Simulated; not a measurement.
# Calculated records

### Random alloy of the bcc Mo-W line, x = 0.8704 (54 atoms): geometry optimisation

The cell holds 54 atoms: 47 W and 7 Mo. Its edges and angles: a = 9.540 Å, b = 9.540 Å, c = 9.541 Å, α = 90.0°, β = 90.0°, γ = 90.0°. It derives from Mo (bcc Mo-W) and W, repeated 3×3×3. bcc Mo-W: 54 atoms, 47 of 54 Mo sites given to W at random, cell and internal coordinates interpolated linearly between the end members (Vegard's rule), displaced by a Gaussian of 0.02 Å. Lattice constants are starting values near those of PBE; then relaxed.

- method: Kohn-Sham DFT, PBE, PAW (set soft_2), plane waves (and 2 further levels or steps)
- program: unnamed code
- settings of one run: cutoff 420 eV, 2×2×2 k-mesh, Fermi-Dirac occupations, smearing width 0.1 eV, threads 6, repeats 1×1×1, PAW set soft 2
- cost: 6 runs, 43 s in all on 1 × NVIDIA H100 80GB HBM3 with 6 threads of AMD EPYC 7R13 (Zen 3), shared host (the runs of this entry)
- notes: 85 levels are partly filled, by over 2 % (on the run’s k-points), as in a metal. The host structure and its lattice constant were typed by rule, without a check against the phase diagram. The levels lack spin–orbit coupling, which is large for the heavy elements here.
- energy change in the relaxation: -8.742 meV/atom
- r.m.s. displacement: 0.031 Å
- largest displacement: 0.06 Å
- free energy per atom: -9681.1112 eV/atom
- density: 17.81 g/cm³
- pressure: 0.0001434 GPa
- r.m.s. force component: 0.00062 eV/Å
- wall time of the 6 DFT runs: 43 s

Relaxation lowers the energy by 8.74 meV/atom and moves atoms by 0.031 Å r.m.s.; the r.m.s. force component goes from 0.34 to 6.2e-4 eV/Å. Displacements are taken in the final cell, so they leave out its strain. The cell shrank by 0.2 % in volume.

### Structural relaxation of random alloy of the polar orthorhombic (Pca2_1) HfO2-TiO2 line, x = 0.1875 (96 atoms)

The cell holds 96 atoms: 26 Hf, 6 Ti and 64 O. Cell: a = 10.646 Å, b = 10.026 Å, c = 10.131 Å, α = 90.0°, β = 90.2°, γ = 89.9°. It derives from HfO2 (polar orthorhombic (Pca2_1) HfO2-TiO2) and TiO2, repeated 2×2×2. polar orthorhombic (Pca2_1) HfO2-TiO2: 96 atoms, 6 of 32 Hf sites given to Ti at random, cell and internal coordinates interpolated linearly between the end members (Vegard's rule), displaced by a Gaussian of 0.02 Å. Lattice constants are starting values near those of PBE; then relaxed.

- method: Kohn-Sham DFT, PBE, PAW (set soft_2), plane waves (and 3 further levels or steps)
- program: unnamed code
- settings of one run: cutoff 420 eV, 2×2×2 k-mesh, Fermi-Dirac occupations, smearing width 0.025 eV, threads 6, repeats 1×1×1, PAW set soft 2
- cost: 8 runs, 2.6 min in all on 1 × NVIDIA H100 80GB HBM3 with 6 threads of AMD EPYC 7R13 (Zen 3), shared host (the runs of this entry)
- notes: Filled and empty levels are parted by 2.74 eV (on the run’s k-points); a semilocal functional tends to put such gaps too low. The host structure and its lattice constant were typed by rule, without a check against the phase diagram. No spin–orbit coupling is included, so levels derived from the heavy atoms are approximate.
- energy change in the relaxation: -38.13 meV/atom
- r.m.s. displacement: 0.128 Å
- largest displacement: 0.333 Å
- free energy per atom: -4794.0711 eV/atom
- density: 9.139 g/cm³
- pressure: 0.004146 GPa
- r.m.s. force component: 0.00366 eV/Å
- spacing of highest filled and lowest empty level: 2.739 eV
- wall time of the 8 DFT runs: 2.6 min

Relaxation lowers the energy by 38.1 meV/atom and moves atoms by 0.13 Å r.m.s.; the r.m.s. force component goes from 0.66 to 0.0037 eV/Å. Displacements are taken in the final cell, so they leave out its strain. By the final cutoffs 4 of 224 bonded pairs parted and 0 joined. The cell grew by 2.9 % in volume.

[Hosts, paths, dates, database ids (printed as entryN), source tags and the programs' standing remarks are cut or masked in the printed files.]
